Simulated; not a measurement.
# Dielectric response of AlAs (110) films

How well do thin zincblende AlAs (110) films screen a perpendicular field?

Calculated with an electronic-structure code; plane-wave DFT, PBE, built-in PAW (set soft_1); PAW set soft_1, in the first sound run; inputs show where later runs differ.

Most raw output is cut from this account.

**1. Set-up**

The cell holds 10 atoms: 5 Al and 5 As. Cell: a = 4.002 Å, b = 5.660 Å, c = 26.004 Å, α = 90.0°, β = 90.0°, γ = 90.0°. It derives from AlAs (zincblende AlAs). Vacuum lies along c.

**2. Relaxing the film, 10 atoms, units 5**

The structure is relaxed first, because levels and dipoles at a surface follow the positions of the outer atoms.

Contents of input.yaml:

```yaml
crystal:
  lattice:
    - [4.00222438, 0.0, 0.0]
    - [0.0, 5.66, 0.0]
    - [0.0, 0.0, 26.004448763]
  atoms:
    - { symbol: Al, position: [0.5, 0.5, 0.3460946272] }
    - { symbol: As, position: [0.0, 0.75, 0.3460946272] }
    - { symbol: Al, position: [0.0, 0.0, 0.4230473136] }
    - { symbol: As, position: [0.5, 0.25, 0.4230473136] }
    - { symbol: Al, position: [0.5, 0.5, 0.5] }
    - { symbol: As, position: [0.0, 0.75, 0.5] }
    - { symbol: Al, position: [0.0, 0.0, 0.5769526864] }
    - { symbol: As, position: [0.5, 0.25, 0.5769526864] }
    - { symbol: Al, position: [0.5, 0.5, 0.6539053728] }
    - { symbol: As, position: [0.0, 0.75, 0.6539053728] }
kpoints:
  mp_grid: { grid: [8, 6, 1] }
hamiltonian:
  xc: pbe
  pseudopotentials: { kind: paw, paw: { folder: soft_1 } }
scf:
  occupations: { method: fixed }
  convergence: { dr2_threshold: 1.0e-09 }
efield:
  axis: 3
  dipole_correction: true
  ramp_position: 0.97
  ramp_width: 0.06
relax:
  f_tol: 0.003
  max_steps: 100
output:
  write_potential: true
  write_density: true
  volumetric_format: npy
```

Started as:

```sh
$ dft run input.yaml --threads 4 --pin off --max-ram 8192MiB --backend cpu --events-out ev --progress --plain --runs-dir out
```

Run time: 58 s. Hardware: 4 threads of AMD EPYC 9R14 (Zen 4), shared host; peak memory 1.4 GiB.

Step by step:

| step | energy less that of the first step (eV) | largest force component (eV/Å) |
| --- | --- | --- |
| 1 | 0.0000 | 1.4238 |
| 2 | -0.9949 | 0.8410 |
| 3 | -1.4190 | 0.2908 |
| 4 | -1.4767 | 0.0732 |
| 5 | -1.4782 | 0.0360 |
| 6 | -1.4785 | 0.0128 |
| 7 | -1.4785 | 0.0016 |

Forces are held to the 2 operations that the run works with; a distortion that breaks them can't arise in this run.

The atoms that moved most (Å):

| atom | dx | dy | dz | length |
| --- | --- | --- | --- | --- |
| Al9 | 0.000 | 0.316 | -0.406 | 0.514 |
| Al1 | 0.000 | 0.316 | 0.406 | 0.514 |
| As2 | 0.000 | 0.078 | -0.313 | 0.323 |
| As10 | 0.000 | 0.078 | 0.313 | 0.323 |
| Al3 | 0.000 | -0.161 | -0.124 | 0.203 |
| Al7 | 0.000 | -0.161 | 0.124 | 0.203 |
| As4 | 0.000 | -0.132 | -0.029 | 0.135 |
| As8 | 0.000 | -0.132 | 0.029 | 0.135 |

This step gave:

```yaml
gap_on_the_k_mesh: 0.7267 eV
dipole_along_the_normal: 3.42e-5 e·Å
ionisation_energy_upper_face: 5.225 eV
electron_affinity_upper_face: 4.498 eV
```

Running mean over 2.001 Å of the planar mean; the ramp of the sawtooth is left out. Table of electron's electrostatic potential energy less the highest filled level by z:

| z (Å) | electron's electrostatic potential energy less the highest filled level (eV) |
| --- | --- |
| 3.5 | 5.22 |
| 4.0 | 5.22 |
| 4.5 | 5.22 |
| 5.0 | 5.22 |
| 5.5 | 5.22 |
| 6.0 | 5.19 |
| 6.5 | 5.07 |
| 7.0 | 4.58 |
| 7.5 | 3.57 |
| 8.0 | 2.21 |
| 8.5 | 0.708 |
| 9.0 | -0.304 |
| 9.5 | -1.15 |
| 10.0 | -1.52 |
| 10.5 | -1.61 |
| 11.0 | -1.49 |
| 11.5 | -1.06 |
| 12.0 | -0.930 |
| 12.5 | -0.859 |
| 13.0 | -0.925 |
| 13.5 | -0.859 |
| 14.0 | -0.929 |
| 14.5 | -1.06 |
| 15.0 | -1.48 |
| 15.5 | -1.61 |
| 16.0 | -1.52 |
| 16.5 | -1.16 |
| 17.0 | -0.311 |
| 17.5 | 0.696 |
| 18.0 | 2.19 |
| 18.5 | 3.56 |
| 19.0 | 4.58 |
| 19.5 | 5.07 |
| 20.0 | 5.18 |
| 20.5 | 5.22 |
| 21.0 | 5.22 |
| 21.5 | 5.22 |
| 22.0 | 5.22 |
| 22.5 | 5.22 |

The relaxation took 7 steps and lowered the energy by 1.5 eV; the largest force on the free atoms ends at 0.0016 eV/Å.

The gap is 0.73 eV, with the valence edge 5.22 eV and the conduction edge 4.50 eV under the upper vacuum level.

**3. Single point on the relaxed film, 10 atoms, units 5**

The film was relaxed beforehand; a single point on the relaxed positions gives its levels and potential.

input.yaml, the sections that differ from step 2:

```yaml
crystal:
  lattice:
    - [4.00222438, 0.0, 0.0]
    - [0.0, 5.66, 0.0]
    - [0.0, 0.0, 26.004448763]
  atoms:
    - { symbol: Al, position: [0.5, 0.555760477, 0.3617163676] }
    - { symbol: As, position: [0.0, 0.7637430396, 0.3340533323] }
    - { symbol: Al, position: [0.0, -0.0285333576, 0.4182914552] }
    - { symbol: As, position: [0.5, 0.2267202554, 0.4219274779] }
    - { symbol: Al, position: [0.5, 0.4782874304, 0.4999999958] }
    - { symbol: As, position: [0.0, 0.7363317748, 0.5000000069] }
    - { symbol: Al, position: [0.0, -0.0285333563, 0.5817085423] }
    - { symbol: As, position: [0.5, 0.2267202588, 0.5780725249] }
    - { symbol: Al, position: [0.5, 0.5557604605, 0.638283629] }
    - { symbol: As, position: [0.0, 0.7637430173, 0.6659466682] }
output:
  eigenvalues: true
  write_potential: true
  write_density: true
  volumetric_format: npy
# kpoints, hamiltonian, scf, efield: as in step 2
# relax: removed
```

Wall time 12 s (4 threads); peak memory 1.5 GiB; 45 s of CPU time.

This step gave:

```yaml
gap_on_the_k_mesh: 0.7266 eV
dipole_along_the_normal: 2.62e-6 e·Å
```

Running mean over 2.001 Å of the planar mean; the ramp of the sawtooth is left out. Electron's electrostatic potential energy less the highest filled level against z:

| z (Å) | electron's electrostatic potential energy less the highest filled level (eV) |
| --- | --- |
| 3.5 | 5.22 |
| 4.0 | 5.22 |
| 4.5 | 5.22 |
| 5.0 | 5.22 |
| 5.5 | 5.22 |
| 6.0 | 5.19 |
| 6.5 | 5.07 |
| 7.0 | 4.58 |
| 7.5 | 3.57 |
| 8.0 | 2.21 |
| 8.5 | 0.708 |
| 9.0 | -0.304 |
| 9.5 | -1.15 |
| 10.0 | -1.52 |
| 10.5 | -1.61 |
| 11.0 | -1.49 |
| 11.5 | -1.06 |
| 12.0 | -0.930 |
| 12.5 | -0.859 |
| 13.0 | -0.925 |
| 13.5 | -0.859 |
| 14.0 | -0.929 |
| 14.5 | -1.06 |
| 15.0 | -1.49 |
| 15.5 | -1.61 |
| 16.0 | -1.52 |
| 16.5 | -1.16 |
| 17.0 | -0.311 |
| 17.5 | 0.696 |
| 18.0 | 2.19 |
| 18.5 | 3.56 |
| 19.0 | 4.58 |
| 19.5 | 5.07 |
| 20.0 | 5.18 |
| 20.5 | 5.22 |
| 21.0 | 5.22 |
| 21.5 | 5.22 |
| 22.0 | 5.22 |
| 22.5 | 5.22 |

The gap is 0.73 eV, with the valence edge 5.22 eV and the conduction edge 4.50 eV under the upper vacuum level.

**4. Atoms held, 10 atoms, units 5, field 0.1 V/Å**

A sawtooth potential applies the field, turning back in the middle of the vacuum. With the dipole correction the typed value is the field outside the slab. The induced dipole is small, so the SCF threshold is tight.

Edit input.yaml of step 3 so:

```diff
@@ -23,3 +23,3 @@
   occupations: { method: fixed }
-  convergence: { dr2_threshold: 1.0e-09 }
+  convergence: { dr2_threshold: 1.0e-10 }
 efield:
@@ -27,6 +27,6 @@
   dipole_correction: true
-  ramp_position: 0.97
-  ramp_width: 0.06
+  ramp_position: 0.9544
+  ramp_width: 0.0913
+  amplitude: 0.1
 output:
-  eigenvalues: true
   write_potential: true
```

The job ended after 13 s (4 threads; peak memory 1.5 GiB).

Numbers from this step:

| Item | Value |
| --- | --- |
| gap on the k-mesh | 0.7242 eV |
| dipole along the normal | 0.1246 e·Å |

The dipole is 0.125 e·Å, and the gap on the mesh 0.724 eV.

**5. Single point, 10 atoms, units 5, field -0.1 V/Å**

Edit input.yaml of step 4 so:

```diff
@@ -29,3 +29,3 @@
   ramp_width: 0.0913
-  amplitude: 0.1
+  amplitude: -0.1
 output:
```

Run time: 13 s. Hardware: 4 threads; peak memory 1.5 GiB.

The dipole is -0.125 e·Å, and the gap on the mesh 0.724 eV.

**6. Response with the atoms held, 10 atoms, units 5**

This step: plane-wave DFT, PBE, built-in PAW (set soft_1); response to a field along the normal, atoms held; PAW set soft_1.

The two fields give this film's response with the atoms held: the electronic part.

Numbers from this step:

| Item | Value |
| --- | --- |
| equivalent conductor thickness p/(ε₀AE) | 9.955 Å |
| distance between the outer atoms | 8.631 Å |
| thickness | 10.01 Å |
| inner field over outer field | 0.09154 |
| local ε in the middle | 10.92 |

Local field over the applied field, running mean. From the potentials at -0.1 and 0.1 V/Å; running mean over 2.001 Å, taken twice. Table of local field over applied field by z:

| z (Å) | local field over applied field |
| --- | --- |
| 4 | 0.999 |
| 5 | 0.988 |
| 6 | 0.926 |
| 7 | 0.726 |
| 8 | 0.411 |
| 9 | 0.161 |
| 10 | 0.0821 |
| 11 | 0.0920 |
| 12 | 0.0948 |
| 13 | 0.0899 |
| 14 | 0.0948 |
| 15 | 0.0920 |
| 16 | 0.0821 |
| 17 | 0.160 |
| 18 | 0.410 |
| 19 | 0.725 |
| 20 | 0.925 |
| 21 | 0.988 |

Electrons, planar mean, per unit field. Induced electron density against z:

```csv
z (Å),induced electron density (e/Å³ per V/Å)
4.0,4.2e-6
4.5,1.3e-5
5.0,4.0e-5
5.5,1.1e-4
6.0,3.1e-4
6.5,7.7e-4
7.0,0.00171
7.5,0.00288
8.0,0.00256
8.5,0.00118
9.0,7.1e-4
9.5,6.6e-4
10.0,-5.4e-4
10.5,-8.4e-4
11.0,-7.9e-5
11.5,7.5e-4
12.0,1.5e-4
12.5,-6.0e-4
13.0,-2.0e-6
13.5,6.0e-4
14.0,-1.4e-4
14.5,-7.5e-4
15.0,7.2e-5
15.5,8.3e-4
16.0,5.5e-4
16.5,-6.5e-4
17.0,-7.1e-4
17.5,-0.00117
18.0,-0.00255
18.5,-0.00289
19.0,-0.00173
19.5,-7.8e-4
20.0,-3.1e-4
20.5,-1.2e-4
21.0,-4.0e-5
21.5,-1.3e-5
```

By hand: between -0.1 and 0.1 V/Å the dipole changes by 0.2492 e·Å, a slope of 1.246 e·Å²/V. A perfect conductor of thickness t has p = ε₀AEt, so t = 180.95 × 1.246 / 22.653 = 9.95 Å (e/ε₀ = 180.95 V·Å, A in Å²).

The induced dipole is that of a conductor 9.95 Å thick.

**7. Relaxing in the field, 10 atoms, field 0.05 V/Å**

This step: plane-wave DFT, PBE, built-in PAW (set soft_1); PAW set soft_1.

Now the atoms may follow the field. A weak field makes forces of meV/Å to tens of meV/Å, so the force tolerance is set well below the usual one.

Edit input.yaml of step 5 so:

```diff
@@ -29,3 +29,6 @@
   ramp_width: 0.0913
-  amplitude: -0.1
+  amplitude: 0.05
+relax:
+  f_tol: 0.0006
+  max_steps: 70
 output:
```

Elapsed: 24 s, on 4 threads; peak memory 1.3 GiB.

No atom moved by 0.005 Å in the relaxation.

Numbers from this step:

```yaml
gap_on_the_k_mesh: 0.7263 eV
dipole_along_the_normal: 0.06333 e·Å
```

The relaxation took 3 steps and lowered the energy by 2.6e-5 eV; the largest force on the free atoms ends at 2.8e-4 eV/Å.

The dipole is 0.0633 e·Å, and the gap on the mesh 0.726 eV.

**8. Field on, atoms free, 10 atoms, field -0.05 V/Å**

The opposite sign, again from the field-free geometry; the difference of the two cancels what relaxes without a field.

Edit input.yaml of step 7 so:

```diff
@@ -29,3 +29,3 @@
   ramp_width: 0.0913
-  amplitude: 0.05
+  amplitude: -0.05
 relax:
```

Wall time 23 s (4 threads); peak memory 1.3 GiB; 91 s of CPU time.

Hardly anything moved in the relaxation; the energy changed by under 0.2 meV an atom.

The relaxation took 3 steps and lowered the energy by 2.6e-5 eV; the largest force on the free atoms ends at 2.8e-4 eV/Å.

The dipole is -0.0633 e·Å, and the gap on the mesh 0.726 eV.

**9. Response with the atoms relaxed, 10 atoms, units 5**

This step: plane-wave DFT, PBE, built-in PAW (set soft_1); response to a field along the normal, atoms relaxed; PAW set soft_1.

The two relaxed runs give the static response.

This step gave:

```yaml
equivalent_conductor_thickness_p_eps_0ae: 10.12 Å
inner_field_over_outer_field: 0.08808
local_eps_in_the_middle: 11.35
```

Local field over the applied field, running mean. From the potentials at -0.05 and 0.05 V/Å; running mean over 2.001 Å, taken twice. Local field over applied field against z:

| z (Å) | local field over applied field |
| --- | --- |
| 4 | 0.999 |
| 5 | 0.988 |
| 6 | 0.921 |
| 7 | 0.732 |
| 8 | 0.425 |
| 9 | 0.135 |
| 10 | 0.0354 |
| 11 | 0.0758 |
| 12 | 0.0916 |
| 13 | 0.0822 |
| 14 | 0.0916 |
| 15 | 0.0759 |
| 16 | 0.0354 |
| 17 | 0.134 |
| 18 | 0.423 |
| 19 | 0.730 |
| 20 | 0.921 |
| 21 | 0.988 |

The induced dipole is that of a conductor 10.12 Å thick.

**10. Relaxing the film, 16 atoms, units 8**

This step: plane-wave DFT, PBE, built-in PAW (set soft_1); PAW set soft_1.

System of this step: AlAs (110), 8 units. The cell holds 16 atoms: 8 Al and 8 As. Its edges and angles: a = 4.002 Å, b = 5.660 Å, c = 32.008 Å, α = 90.0°, β = 90.0°, γ = 90.0°. It derives from AlAs (zincblende AlAs). Vacuum lies along c.

The next thickness, treated alike, so that differences show the interior and the faces cancel.

Contents of input.yaml:

```yaml
crystal:
  lattice:
    - [4.00222438, 0.0, 0.0]
    - [0.0, 5.66, 0.0]
    - [0.0, 0.0, 32.0077853353]
  atoms:
    - { symbol: Al, position: [0.5, 0.5, 0.2811815908] }
    - { symbol: As, position: [0.0, 0.75, 0.2811815908] }
    - { symbol: Al, position: [0.0, 0.0, 0.3437011363] }
    - { symbol: As, position: [0.5, 0.25, 0.3437011363] }
    - { symbol: Al, position: [0.5, 0.5, 0.4062206818] }
    - { symbol: As, position: [0.0, 0.75, 0.4062206818] }
    - { symbol: Al, position: [0.0, 0.0, 0.4687402273] }
    - { symbol: As, position: [0.5, 0.25, 0.4687402273] }
    - { symbol: Al, position: [0.5, 0.5, 0.5312597727] }
    - { symbol: As, position: [0.0, 0.75, 0.5312597727] }
    - { symbol: Al, position: [0.0, 0.0, 0.5937793182] }
    - { symbol: As, position: [0.5, 0.25, 0.5937793182] }
    - { symbol: Al, position: [0.5, 0.5, 0.6562988637] }
    - { symbol: As, position: [0.0, 0.75, 0.6562988637] }
    - { symbol: Al, position: [0.0, 0.0, 0.7188184092] }
    - { symbol: As, position: [0.5, 0.25, 0.7188184092] }
kpoints:
  mp_grid: { grid: [8, 6, 1] }
hamiltonian:
  xc: pbe
  pseudopotentials: { kind: paw, paw: { folder: soft_1 } }
scf:
  occupations: { method: fixed }
  convergence: { dr2_threshold: 1.0e-09 }
efield:
  axis: 3
  dipole_correction: true
  ramp_position: 0.97
  ramp_width: 0.06
relax:
  f_tol: 0.003
  max_steps: 100
output:
  write_potential: true
  write_density: true
  volumetric_format: npy
```

The job ended after 1.9 min (4 threads; peak memory 2 GiB).

The steps of the relaxation:

```
step  energy less that of the first step (eV)  largest force component (eV/Å)
   1                                   0.0000                          1.3729
   2                                  -0.9619                          0.8112
   3                                  -1.3871                          0.2659
   4                                  -1.4680                          0.0856
   5                                  -1.4704                          0.0901
   6                                  -1.4728                          0.0058
   7                                  -1.4729                          0.0009
```

Forces are held to the 2 operations that the run works with; a distortion that breaks them can't arise in this run.

The atoms that moved most (Å):

```
atom     dx      dy      dz  length
 Al1  0.000   0.356   0.356   0.504
Al15  0.000   0.356  -0.356   0.504
 As2  0.000   0.111  -0.383   0.399
As16  0.000   0.111   0.383   0.399
Al13  0.000  -0.111   0.206   0.234
 Al3  0.000  -0.111  -0.206   0.234
As12  0.000  -0.048   0.098   0.109
 As6  0.000  -0.048  -0.098   0.109
```

The relaxation took 7 steps and lowered the energy by 1.5 eV; the largest force on the free atoms ends at 8.9e-4 eV/Å.

The gap is 0.93 eV, with the valence edge 5.22 eV and the conduction edge 4.29 eV under the upper vacuum level.

**11. Single point on the relaxed film, 16 atoms, units 8**

Contents of input.yaml:

```yaml
crystal:
  lattice:
    - [4.00222438, 0.0, 0.0]
    - [0.0, 5.66, 0.0]
    - [0.0, 0.0, 32.0077853353]
  atoms:
    - { symbol: Al, position: [0.5, 0.5629831613, 0.2923040961] }
    - { symbol: As, position: [0.0, 0.7696317586, 0.2692140451] }
    - { symbol: Al, position: [0.0, -0.0196842996, 0.3372726974] }
    - { symbol: As, position: [0.5, 0.2349798357, 0.3416483987] }
    - { symbol: Al, position: [0.5, 0.486168295, 0.4054327403] }
    - { symbol: As, position: [0.0, 0.7415044789, 0.403167624] }
    - { symbol: Al, position: [0.0, -0.0142742205, 0.4672978411] }
    - { symbol: As, position: [0.5, 0.2386912614, 0.468878462] }
    - { symbol: Al, position: [0.5, 0.4857257626, 0.5327021544] }
    - { symbol: As, position: [0.0, 0.7386912456, 0.5311215452] }
    - { symbol: Al, position: [0.0, -0.0138317576, 0.594567257] }
    - { symbol: As, position: [0.5, 0.2415044289, 0.596832382] }
    - { symbol: Al, position: [0.5, 0.4803156119, 0.6627272964] }
    - { symbol: As, position: [0.0, 0.734979748, 0.6583516071] }
    - { symbol: Al, position: [0.0, 0.0629830491, 0.7076959012] }
    - { symbol: As, position: [0.5, 0.2696316408, 0.7307859521] }
kpoints:
  mp_grid: { grid: [8, 6, 1] }
hamiltonian:
  xc: pbe
  pseudopotentials: { kind: paw, paw: { folder: soft_1 } }
scf:
  occupations: { method: fixed }
  convergence: { dr2_threshold: 1.0e-09 }
efield:
  axis: 3
  dipole_correction: true
  ramp_position: 0.97
  ramp_width: 0.06
output:
  eigenvalues: true
  write_potential: true
  write_density: true
  volumetric_format: npy
  elf: true
```

It took 28 s on 4 threads; peak memory 2.4 GiB; 1.8 min of CPU time.

The gap is 0.93 eV, with the valence edge 5.22 eV and the conduction edge 4.29 eV under the upper vacuum level.

**12. Single point, 16 atoms, units 8, field 0.1 V/Å**

Edit input.yaml of step 11 so:

```diff
@@ -29,3 +29,3 @@
   occupations: { method: fixed }
-  convergence: { dr2_threshold: 1.0e-09 }
+  convergence: { dr2_threshold: 1.0e-10 }
 efield:
@@ -33,6 +33,6 @@
   dipole_correction: true
-  ramp_position: 0.97
-  ramp_width: 0.06
+  ramp_position: 0.9651
+  ramp_width: 0.0698
+  amplitude: 0.1
 output:
-  eigenvalues: true
   write_potential: true
@@ -40,2 +40 @@
   volumetric_format: npy
-  elf: true
```

Run time: 28 s. Hardware: 4 threads; peak memory 2.4 GiB; 1.8 min of CPU time.

The dipole is 0.193 e·Å, and the gap on the mesh 0.869 eV.

**13. Atoms held, 16 atoms, units 8, field -0.1 V/Å**

Edit input.yaml of step 12 so:

```diff
@@ -35,3 +35,3 @@
   ramp_width: 0.0698
-  amplitude: 0.1
+  amplitude: -0.1
 output:
```

It took 29 s on 4 threads; peak memory 2.4 GiB; 1.9 min of CPU time.

The dipole is -0.193 e·Å, and the gap on the mesh 0.869 eV.

**14. Response with the atoms held, 16 atoms, units 8**

This step: plane-wave DFT, PBE, built-in PAW (set soft_1); response to a field along the normal, atoms held; PAW set soft_1.

Local field over the applied field, running mean. From the potentials at -0.1 and 0.1 V/Å; running mean over 2.001 Å, taken twice. The local field over applied field by z:

```csv
z (Å),local field over applied field
4,0.998
5,0.986
6,0.918
7,0.708
8,0.391
9,0.152
10,0.0822
11,0.0934
12,0.0984
13,0.0967
14,0.0997
15,0.103
16,0.103
17,0.103
18,0.0998
19,0.0967
20,0.0984
21,0.0936
22,0.0821
23,0.151
24,0.389
25,0.706
26,0.917
27,0.986
```

The induced dipole is that of a conductor 15.45 Å thick.

[end of part 1 of 3]

[Logs are printed without paths, hosts, clocks, repeated set-up lines and the standing remarks that a program may print on its own settings, such as how far it seeks lower states.]

[Hosts, paths, dates, database ids (printed as entryN), source tags and the programs' standing remarks are cut or masked in the printed files.]

[Maps of the electrostatic potential energy from the program leave out the sawtooth potential of an applied field or a dipole correction, so their vacuum need not be flat; planar profiles and work functions include it.]
